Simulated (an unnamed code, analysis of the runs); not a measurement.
# Scatterers in a linear Cu chain, part 4 of 4

Aim: how strongly do single defects scatter electrons in this chain?

unnamed code; DFT RPBE, plane waves, PAW; relaxation of a chain's period (the session's first sound run).

So far, transmission at the energy nearest the Fermi level, one spin: step 5 (transmission, defect one Cu replaced by Mg) 0.937.

## 8. Transmission between the leads, defect one Cu replaced by Pb

This step: DFT RPBE, plane waves, PAW; transmission of a junction in a chain (unnamed code).

The transmission is computed for this geometry in the same way.

Input file input.yaml:

```yaml
crystal:
  lattice:
    - [7.5, 0.0, 0.0]
    - [0.0, 7.5, 0.0]
    - [0.0, 0.0, 30.7271046627]
  atoms:
    - { symbol: Cu, position: [0.5, 0.5, -1.0e-10] }
    - { symbol: Cu, position: [0.5, 0.5, 0.0762922129] }
    - { symbol: Cu, position: [0.5, 0.5, 0.1525844264] }
    - { symbol: Cu, position: [0.5, 0.5, 0.2288766399] }
    - { symbol: Cu, position: [0.5, 0.5, 0.3048381759] }
    - { symbol: Cu, position: [0.5, 0.5, 0.3797784909] }
    - { symbol: Pb, position: [0.5, 0.5, 0.4618538934] }
    - { symbol: Cu, position: [0.5, 0.5, 0.5439292958] }
    - { symbol: Cu, position: [0.5, 0.5, 0.6188696109] }
    - { symbol: Cu, position: [0.5, 0.5, 0.6948311469] }
    - { symbol: Cu, position: [0.5, 0.5, 0.7711233604] }
    - { symbol: Cu, position: [0.5, 0.5, 0.8474155739] }
    - { symbol: Cu, position: [0.5, 0.5, 0.9237077869] }
kpoints:
  mp_grid: { grid: [1, 1, 4] }
scf:
  occupations: { method: fermi_dirac, width: 0.05 }
hamiltonian:
  xc: rpbe
output:
  transmission:
    e_range: [-2, 2]
    de: 0.035
    kmesh: [1, 1]
    reduced_basis: true
    leads: [[12, 0]]
  dos: { projected: true, e_range: [-4, 3] }
  write_potential: true
  write_density: true
  volumetric_format: npy
```

On the command line:

```
$ dft run input.yaml --threads 4 --pin off --max-ram 8192MiB --backend cpu --events-out ev --progress --plain --runs-dir out
```

Numbers of over 12 decimals in the logs are rounded to 6 here.

The program printed:

```text
[...]
Crystal: 13 atoms, lattice volume = 1728.400 Å³
Basis set: ecut = 420 eV, 33815 PW (Γ)
Bands: 146, of which v1, the nominal top of the filled ones, is band 121 counted from 1 (120 counted from 0)
Symmetry: 16 space group operations
[...]
k-points: 3 of 4
[...]
SCF iter   1: F=—  HF=-91465.197377 eV  |F-HF|=—  |Δ(HF+E_count)|=         —  Δρ=8.00e-3  dr2=4.72e0  ethr=1.77e-3  ⟨swp⟩=9.3  Hψ=2096  notcnv=0  defer=2
[...]
SCF iter  23: F=-91464.901307 eV  HF=-91464.901307 eV  |F-HF|=9.07e-8  |Δ(HF+E_count)|=   7.17e-8  Δρ=1.40e-6  dr2=4.25e-8  ethr=4.13e-11  ⟨swp⟩=13.3  Hψ=1792  notcnv=0
SCF 1 converged in 23 iterations: F = -91464.901307 eV  dr2 = 4.25e-8
[...]
transmission: 38 of 228 steps passed
transmission: 76 of 228 steps passed
[...]
transmission: 228 of 228 steps passed
[...]
SCF converged after 23 iterations
Free energy (F): -91464.901307 eV
[...]
Internal energy: -91464.744560 eV  (E = F + TS)
E sigma→0 (E₀):  -91464.822933 eV
Entropy (-TS):   -0.156746 eV (-12.057 meV/atom)
Fermi energy:    -2.705302 eV
[...]
--- Band table (eV) ---
  k-point 0: bands = [... 117 lower, -2.8798, -2.8363, -2.8363, -2.7666, -2.6702, -2.5784, -2.5784, -1.5818, ... 21 higher]
  k-point 1: bands = [... 117 lower, -2.9181, -2.8787, -2.8394, -2.8394, -2.5781, -2.5781, -2.4728, -1.8210, ... 21 higher]
  k-point 2: bands = [... 117 lower, -2.9779, -2.8792, -2.8428, -2.8428, -2.5778, -2.5778, -2.2657, -2.0615, ... 21 higher]
--- Transmission ---
  basis      : 497 plane waves across, 38 finite elements along
  points     : 1, standing for a mesh of 1 x 1
[...]
filled         : 43.1 meV over the level at which it is neutral
    channels       : 1.000000e0 a spin
[...]
junction   : crystal 0 to crystal 0, -0.47 to 27.91 Å
    transmission   : 8.869401e-1 a spin
[...]
conductance    : 1.2208e14 S/m² at 300 K (1.2373e14 on every other energy)
[...]
resistance     : 1.4636e-3 Ω µm² beyond half of each lead's own
```

Run time: 70 s. Hardware: 4 threads of Arm Neoverse V1, shared host; peak memory 3.5 GiB.

This step gave:

```
energy at zero smearing                                      : -91464.8229 eV
transmission at the energy nearest the Fermi level, one spin : 0.8869
step of the lead's Hamiltonian                               : 8.6 meV
conductance of the junction                                  : 0.8863 G₀
```

Table of transmission, one spin by energy, zero at the Fermi level:

energy (eV), transmission, one spin and a bar:
```
   -2.000       0.39 ##########
   -1.790       0.04 
   -1.615       0.03 
   -1.545       0.51 ##############
   -1.405       0.29 #######
   -1.195       0.51 ##############
   -1.055       1.05 #############################
   -0.985       0.09 ##
   -0.950       1.09 ##############################
   -0.810       0.88 ########################
   -0.600       0.83 #######################
   -0.390       0.94 ##########################
   -0.250       0.96 ##########################
   -0.215       0.96 ##########################
   -0.005       0.89 ########################
    0.205       0.85 #######################
    0.415       0.80 ######################
    0.590       0.77 #####################
    0.800       0.74 ####################
    1.010       0.71 ###################
    1.185       0.69 ###################
    1.395       0.67 ##################
    1.605       0.64 #################
    1.815       0.61 ################
```

Open channels of the lead, one spin against energy, zero at the Fermi level:

energy (eV), open channels of the lead, one spin and a bar from the least value:
```
   -2.000       1.00 
   -1.790       1.00 
   -1.615       1.00 
   -1.405       3.00 ############
   -1.195       3.00 ############
   -0.985       3.00 ############
   -0.810       4.00 ##################
   -0.600       6.00 ##############################
   -0.390       4.00 ##################
   -0.215       4.00 ##################
   -0.005       1.00 
    0.205       1.00 
    0.415       1.00 
    0.590       1.00 
    0.800       1.00 
    1.010       1.00 
    1.185       1.00 
    1.395       1.00 
    1.605       1.00 
    1.815       1.00
```

Projected DOS an atom over height of the atomic layer and energy from the Fermi level. Layers: Cu Cu Cu Cu Cu Pb Cu Cu Cu Cu Cu Cu Cu (hydrogen named only where alone); broadened by a Gaussian of 0.15 eV, since few k-points sample the long cell.

Ten even steps from '_' (0.0 states/eV) to '@' (13.5 states/eV), each cell a mean:
```
__________________________
__________________________
__________________________
__________________________
__________::______________
__________++______________
----..____::____..----::::
++##==..______..==##++++++
%%##%%++______++%%##%%%%%%
++==**@@______@@**==++++++
::::::**______**::::::::::
::::::::______::::::::::::
....::..++__++..::........
________%%__%%____________
________==__==____________
________++__++____________
________::__::____________
__________________________
__________________________
__________________________
__________________________
__________________________
```
Columns: height of the atomic layer (Å) from 2.34 to 30.7; rows upwards: energy from the Fermi level (eV) from -3.98 to 1.47.

The conductance is 0.886 G₀, with 1 channel a spin open in the lead. The lead's Hamiltonian steps by 8.6 meV, which the program lets pass, though it counts in the error estimate.

## 9. Conductance and thermopower from T(E)

This step: Landauer integrals over the computed T(E), interpolated linearly between its energies (analysis of the runs above).

Numbers from this step:

```
conductance at 300 K, interpolated from T(E) : 0.8863 G₀
thermopower at 300 K                         : 1.764 μV/K
Lorenz number over L0                        : 1.003
```

T(E) held rigid; rough near sharp steps of T(E). The conductance at 300 K by shift of the leads' level:

| shift of the leads' level (eV) | conductance at 300 K (G₀) |
| --- | --- |
| -1.65 | 0.0462 |
| -1.55 | 0.314 |
| -1.45 | 0.309 |
| -1.40 | 0.305 |
| -1.30 | 0.376 |
| -1.20 | 0.521 |
| -1.10 | 0.773 |
| -1.05 | 0.789 |
| -0.95 | 0.809 |
| -0.85 | 0.934 |
| -0.75 | 0.833 |
| -0.65 | 0.816 |
| -0.60 | 0.836 |
| -0.50 | 0.894 |
| -0.40 | 0.936 |
| -0.30 | 0.954 |
| -0.20 | 0.951 |
| -0.15 | 0.937 |
| -0.05 | 0.898 |
| 0.05 | 0.877 |
| 0.15 | 0.857 |
| 0.20 | 0.846 |
| 0.30 | 0.826 |
| 0.40 | 0.805 |
| 0.50 | 0.786 |
| 0.60 | 0.768 |
| 0.65 | 0.760 |
| 0.75 | 0.745 |
| 0.85 | 0.730 |
| 0.95 | 0.718 |
| 1.05 | 0.705 |
| 1.10 | 0.700 |
| 1.20 | 0.688 |
| 1.30 | 0.677 |
| 1.40 | 0.665 |
| 1.45 | 0.659 |
| 1.55 | 0.646 |
| 1.65 | 0.633 |

T(E) held rigid; rough near sharp steps of T(E). Table of thermopower at 300 K by shift of the leads' level:

| shift of the leads' level (eV) | thermopower at 300 K (μV/K) |
| --- | --- |
| -1.65 | -208 |
| -1.55 | -47.0 |
| -1.45 | 8.76 |
| -1.40 | -5.82 |
| -1.30 | -20.8 |
| -1.20 | -27.6 |
| -1.10 | -17.0 |
| -1.05 | 12.7 |
| -0.95 | -32.8 |
| -0.85 | 6.51 |
| -0.75 | 5.50 |
| -0.65 | -2.06 |
| -0.60 | -4.27 |
| -0.50 | -4.41 |
| -0.40 | -2.33 |
| -0.30 | -0.595 |
| -0.20 | 1.38 |
| -0.15 | 2.78 |
| -0.05 | 2.37 |
| 0.05 | 1.65 |
| 0.15 | 1.74 |
| 0.20 | 1.78 |
| 0.30 | 1.82 |
| 0.40 | 1.80 |
| 0.50 | 1.73 |
| 0.60 | 1.63 |
| 0.65 | 1.57 |
| 0.75 | 1.45 |
| 0.85 | 1.35 |
| 0.95 | 1.27 |
| 1.05 | 1.23 |
| 1.10 | 1.22 |
| 1.20 | 1.22 |
| 1.30 | 1.26 |
| 1.40 | 1.32 |
| 1.45 | 1.36 |
| 1.55 | 1.45 |
| 1.65 | 1.54 |

The two levels move by half the bias each and T(E) is held rigid. Table of current from the zero-bias T(E) by bias:

| bias (V) | current from the zero-bias T(E) (μA) |
| --- | --- |
| 0.000 | 0 |
| 0.100 | 6.87 |
| 0.200 | 13.8 |
| 0.300 | 20.7 |
| 0.400 | 27.6 |
| 0.500 | 34.6 |
| 0.600 | 41.5 |
| 0.700 | 48.4 |
| 0.800 | 55.2 |
| 0.900 | 61.9 |
| 1.000 | 68.5 |
| 1.100 | 74.9 |
| 1.200 | 81.2 |
| 1.300 | 87.3 |
| 1.400 | 93.4 |
| 1.500 | 99.5 |
| 1.600 | 106 |
| 1.700 | 112 |
| 1.800 | 119 |
| 1.900 | 125 |
| 2.000 | 130 |

The thermopower is 1.76 μV/K. The Lorenz ratio is 1.00, where the Wiedemann-Franz law gives 1. Moving the level by up to 0.1 eV either way gives 1.6 to 3.2 μV/K.

## 10. A varied input

This step: DFT RPBE, plane waves, PAW; transmission of a junction in a chain; changed: kpoints.mp_grid.shift = [0.0, 0.0, 0.5], basis.ecutwfc = "400 eV" (unnamed code).

System of this step: linear Cu chain, one Cu replaced by Mg. The cell holds 13 atoms: 12 Cu and 1 Mg. Its edges and angles: a = 7.500 Å, b = 7.500 Å, c = 30.637 Å, α = 90.0°, β = 90.0°, γ = 90.0°. Regions: held atoms, 8 atoms (8 Cu); free atoms, 5 atoms (4 Cu and 1 Mg). Vacuum lies along a and b. The structure's axis is c.

The atoms of the transmission run (one Cu replaced by Mg) are kept and the input is varied, to see whether the result depends on it. The ELF is not written this time.

input.yaml, the sections that differ from step 8:

```yaml
crystal:
  lattice:
    - [7.5, 0.0, 0.0]
    - [0.0, 7.5, 0.0]
    - [0.0, 0.0, 30.6371046627]
  atoms:
    - { symbol: Cu, position: [0.5, 0.5, -2.0e-10] }
    - { symbol: Cu, position: [0.5, 0.5, 0.0765163303] }
    - { symbol: Cu, position: [0.5, 0.5, 0.1530326608] }
    - { symbol: Cu, position: [0.5, 0.5, 0.2295489908] }
    - { symbol: Cu, position: [0.5, 0.5, 0.3050069257] }
    - { symbol: Cu, position: [0.5, 0.5, 0.3813549014] }
    - { symbol: Mg, position: [0.5, 0.5, 0.4617418348] }
    - { symbol: Cu, position: [0.5, 0.5, 0.5421287683] }
    - { symbol: Cu, position: [0.5, 0.5, 0.618476744] }
    - { symbol: Cu, position: [0.5, 0.5, 0.6939346788] }
    - { symbol: Cu, position: [0.5, 0.5, 0.7704510088] }
    - { symbol: Cu, position: [0.5, 0.5, 0.8469673393] }
    - { symbol: Cu, position: [0.5, 0.5, 0.9234836698] }
kpoints:
  mp_grid: { grid: [1, 1, 4], shift: [0.0, 0.0, 0.5] }
basis:
  ecutwfc: "400 eV"
# scf, hamiltonian, output: as in step 8
```

The program printed:

```text
Warning: basis.ecutwfc = 400 eV is below the records' recommended 420 eV, and the density's cutoff is lower with it unless basis.ecutrho_ratio is high enough to keep the records' density cutoff: compare with a run at a higher cutoff
[...]
Crystal: 13 atoms, lattice volume = 1723.337 Å³
Basis set: ecut = 400 eV, 31331 PW (Γ)
Bands: 143, of which v1, the nominal top of the filled ones, is band 119 counted from 1 (118 counted from 0)
Symmetry: 16 space group operations
[...]
k-points: 2 of 4
[...]
SCF iter   1: F=—  HF=-81470.320392 eV  |F-HF|=—  |Δ(HF+E_count)|=         —  Δρ=6.29e-3  dr2=6.00e-1  ethr=1.77e-3  ⟨swp⟩=8.0  Hψ=1275  notcnv=0  defer=8
[...]
SCF iter  15: F=-81470.311372 eV  HF=-81470.311373 eV  |F-HF|=1.85e-7  |Δ(HF+E_count)|=   5.15e-8  Δρ=1.93e-6  dr2=7.76e-8  ethr=4.20e-11  ⟨swp⟩=12.0  Hψ=1144  notcnv=0
SCF 1 converged in 15 iterations: F = -81470.311372 eV  dr2 = 7.76e-8
[...]
transmission: 37 of 222 steps passed
transmission: 74 of 222 steps passed
[...]
transmission: 222 of 222 steps passed
[...]
SCF converged after 15 iterations
Free energy (F): -81470.311372 eV
[...]
Internal energy: -81470.169273 eV  (E = F + TS)
E sigma→0 (E₀):  -81470.240323 eV
Entropy (-TS):   -0.142099 eV (-10.931 meV/atom)
Fermi energy:    -2.989105 eV
[...]
--- Band table (eV) ---
  k-point 0: bands = [... 115 lower, -3.2001, -3.1509, -3.1058, -3.1058, -2.7704, -2.4806, -1.4466, -1.0257, ... 20 higher]
  k-point 1: bands = [... 115 lower, -3.1884, -3.1501, -3.1069, -3.1069, -2.9929, -2.1745, -1.8069, -0.6455, ... 20 higher]
--- Transmission ---
  basis      : 481 plane waves across, 37 finite elements along
  points     : 1, standing for a mesh of 1 x 1
[...]
filled         : 50.3 meV over the level at which it is neutral
    channels       : 1.000000e0 a spin
[...]
junction   : crystal 0 to crystal 0, -0.47 to 27.82 Å
    transmission   : 9.375275e-1 a spin
[...]
conductance    : 1.2913e14 S/m² at 300 K (1.3077e14 on every other energy)
[...]
resistance     : 8.7384e-4 Ω µm² beyond half of each lead's own
```

The job ended after 47 s (4 threads; peak memory 2.3 GiB).

This step gave:

```yaml
energy_at_zero_smearing: -81470.2403 eV
transmission_at_the_energy_nearest_the_fermi_level_one_spin: 0.9375
step_of_the_lead_s_hamiltonian: 5.1 meV
conductance_of_the_junction: 0.9375 G₀
```

The transmission, one spin by energy, zero at the Fermi level:

| energy (eV) | transmission, one spin |
| --- | --- |
| -2.000 | 0.840 |
| -1.895 | 0.851 |
| -1.790 | 0.864 |
| -1.685 | 0.883 |
| -1.615 | 0.899 |
| -1.580 | 1.18 |
| -1.510 | 0.956 |
| -1.405 | 0.989 |
| -1.300 | 1.02 |
| -1.195 | 0.847 |
| -1.090 | 0.141 |
| -0.985 | 0.421 |
| -0.915 | 0.877 |
| -0.810 | 0.959 |
| -0.705 | 0.972 |
| -0.600 | 0.977 |
| -0.495 | 0.981 |
| -0.460 | 0.981 |
| -0.390 | 0.979 |
| -0.285 | 0.972 |
| -0.215 | 0.967 |
| -0.110 | 0.938 |
| -0.005 | 0.938 |
| 0.100 | 0.938 |
| 0.205 | 0.937 |
| 0.310 | 0.936 |
| 0.415 | 0.935 |
| 0.485 | 0.935 |
| 0.590 | 0.934 |
| 0.695 | 0.934 |
| 0.800 | 0.934 |
| 0.905 | 0.933 |
| 1.010 | 0.933 |
| 1.115 | 0.932 |
| 1.185 | 0.931 |
| 1.290 | 0.929 |
| 1.395 | 0.926 |
| 1.500 | 0.922 |
| 1.605 | 0.918 |
| 1.710 | 0.913 |
| 1.815 | 0.907 |
| 1.885 | 0.903 |

Open channels of the lead, one spin against energy, zero at the Fermi level:

| energy (eV) | open channels of the lead, one spin |
| --- | --- |
| -2.000 | 1 |
| -1.895 | 1 |
| -1.790 | 1 |
| -1.685 | 1 |
| -1.615 | 1 |
| -1.510 | 3 |
| -1.405 | 3 |
| -1.300 | 3 |
| -1.195 | 3 |
| -1.090 | 3 |
| -0.985 | 4 |
| -0.915 | 4 |
| -0.810 | 4 |
| -0.705 | 6 |
| -0.600 | 6 |
| -0.495 | 6 |
| -0.390 | 4 |
| -0.285 | 4 |
| -0.215 | 4 |
| -0.110 | 3 |
| -0.005 | 1 |
| 0.100 | 1 |
| 0.205 | 1 |
| 0.310 | 1 |
| 0.415 | 1 |
| 0.485 | 1 |
| 0.590 | 1 |
| 0.695 | 1 |
| 0.800 | 1 |
| 0.905 | 1 |
| 1.010 | 1 |
| 1.115 | 1 |
| 1.185 | 1 |
| 1.290 | 1 |
| 1.395 | 1 |
| 1.500 | 1 |
| 1.605 | 1 |
| 1.710 | 1 |
| 1.815 | 1 |
| 1.885 | 1 |

It took 47 s against 69 s for the run it varies, and the conductance is 0.937 G₀ against 0.937 G₀.

The transmission at the energy nearest the Fermi level, one spin, channels at the energy nearest the Fermi level, one spin, step of the lead's Hamiltonian and conductance of the junction stay within 0.2 % plus 0.001 of the run it varies.

## 11. Summary of results

- conductance of the perfect wire: 1.07 G₀
- conductance, one Cu replaced by Mg: 0.937 G₀
- thermopower, one Cu replaced by Mg: -0.0456 μV/K
- conductance, one Cu replaced by Pb: 0.886 G₀
- thermopower, one Cu replaced by Pb: 1.76 μV/K

What this shows: The lowest conductance comes with one Cu replaced by Pb (0.886 G₀) and the highest with one Cu replaced by Mg (0.937 G₀). With one Cu replaced by Mg, 89 % of the conductance of that run's own lead (1.06 G₀) is left, so it scatters little at the Fermi level. With one Cu replaced by Pb, 82 % of the conductance of that run's own lead (1.08 G₀) is left. Transport is coherent and elastic here: the atoms are frozen, so scattering by vibrations plays no part. Spin-orbit coupling is left out, which matters for the bands of heavy atoms. One term of the program's error estimate for a conductance, of a junction or of the perfect wire, reaches 24 % in this session. Conductances of a perfect chain off the multiples of half a G0 come from band edges within the thermal window; the square box also splits pairs of bands that an isolated chain keeps degenerate, which moves such edges. The lead's cell of one atom keeps the chain straight and evenly spaced; a zigzag or dimerised form may lie lower.

[Logs are printed without paths, hosts, clocks, repeated set-up lines and the standing remarks that a program may print on its own settings, such as how far it seeks lower states.]

[Hosts, paths, dates, database ids (printed as entryN), source tags and the programs' standing remarks are cut or masked in the printed files.]
